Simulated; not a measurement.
# 1T-BiSeBr under Bi2Te2S quintuple layer, AB: dipole of the cell against applied field, fitted and tested on a withheld row

System: 1T-BiSeBr under Bi2Te2S quintuple layer, AB, 1 Br, 3 Bi, 1 Se, 2 Te and 1 S in the cell. Cell as run: a = 4.203, b = 4.203, c = 31.250 Å, angles 90.0, 90.0, 120.0°, 8 atoms. From the study “Stack of 1T-BiSeBr under Bi2Te2S quintuple layer, shifted by a third of the diagonal in a perpendicular field”.

Method: plane-wave DFT, PBE-D3(BJ), built-in PAW; response to a field along the normal, atoms held. The program's warnings: xc potential rough in thin density. Semilocal functionals give gaps that are too small, and excitons are not included. The field series itself is without spin-orbit coupling.

Computed values, one withheld:

```tsv
applied field (V/Å)	dipole of the cell (e·Å)
-0.2	-0.2114
-0.1	-0.0872
0	0.0370
0.1	0.1611
0.2	?
0.35	0.4716
```

Q: Fit the rows given and predict the dipole of the cell at applied field = 0.2 V/Å.

**Law.** In a weak field the induced dipole is proportional to the field, so the points should lie on a straight line whose intercept is the permanent dipole. In symbols, p = c0 + c1 F, with dipole of the cell in e·Å.

**Fit.** Least squares on 5 rows: the means are 0.03 for F and 0.07422 for the value; the sums about the means are Sxx = 0.178 and Sxy = 0.221037. So c1 = Sxy/Sxx = 1.24178 and c0 = 0.07422 − c1 × 0.03 = 0.036967.

```tsv
applied field (V/Å)	computed	fit	computed − fit
-0.2	-0.2114	-0.21139	-0.00001
-0.1	-0.0872	-0.08721	0.00001
0	0.0370	0.03697	0.00003
0.1	0.1611	0.16115	-0.00005
0.35	0.4716	0.47159	0.00001
```

The slope, 1.24 e Å²/V, is the response of the cell; times 14.40 eV Å it is a polarisability volume α of 17.9 Å³. Over the cell's area of 15.3 Å², 4πα/A = 14.7 Å, which in a slab model is d (1 − 1/ε).

**Prediction.** At applied field = 0.2 V/Å the law predicts 0.28532 e·Å. The computed value is 0.2853 e·Å, within one unit of its last digit of the prediction. The row lies between fitted rows, so this is an interpolation. The miss is of the size of the rounding of the printed values.

Wall times in the study that this comes from, which may hold more runs than are used here (PBE-D3(BJ), Bi3Te2SeSBr, 8 atoms, k-mesh 12×12×1, cutoff 420 eV), all on 8 threads of AMD EPYC 7B13 (Zen 3), shared host:

| run | runs | wall time |
| --- | --- | --- |
| SCF, bands and DOS | 2 | 23 to 25 s each |
| SCF and bands | 4 | 18 to 19 s each |

[Logs are printed without paths, hosts, clocks, repeated set-up lines and the standing remarks that a program may print on its own settings, such as how far it seeks lower states.]

[Hosts, paths, dates, database ids (printed as entryN), source tags and the programs' standing remarks are cut or masked in the printed files.]

[Maps of the electrostatic potential energy from the program leave out the sawtooth potential of an applied field or a dipole correction, so their vacuum need not be flat; planar profiles and work functions include it.]
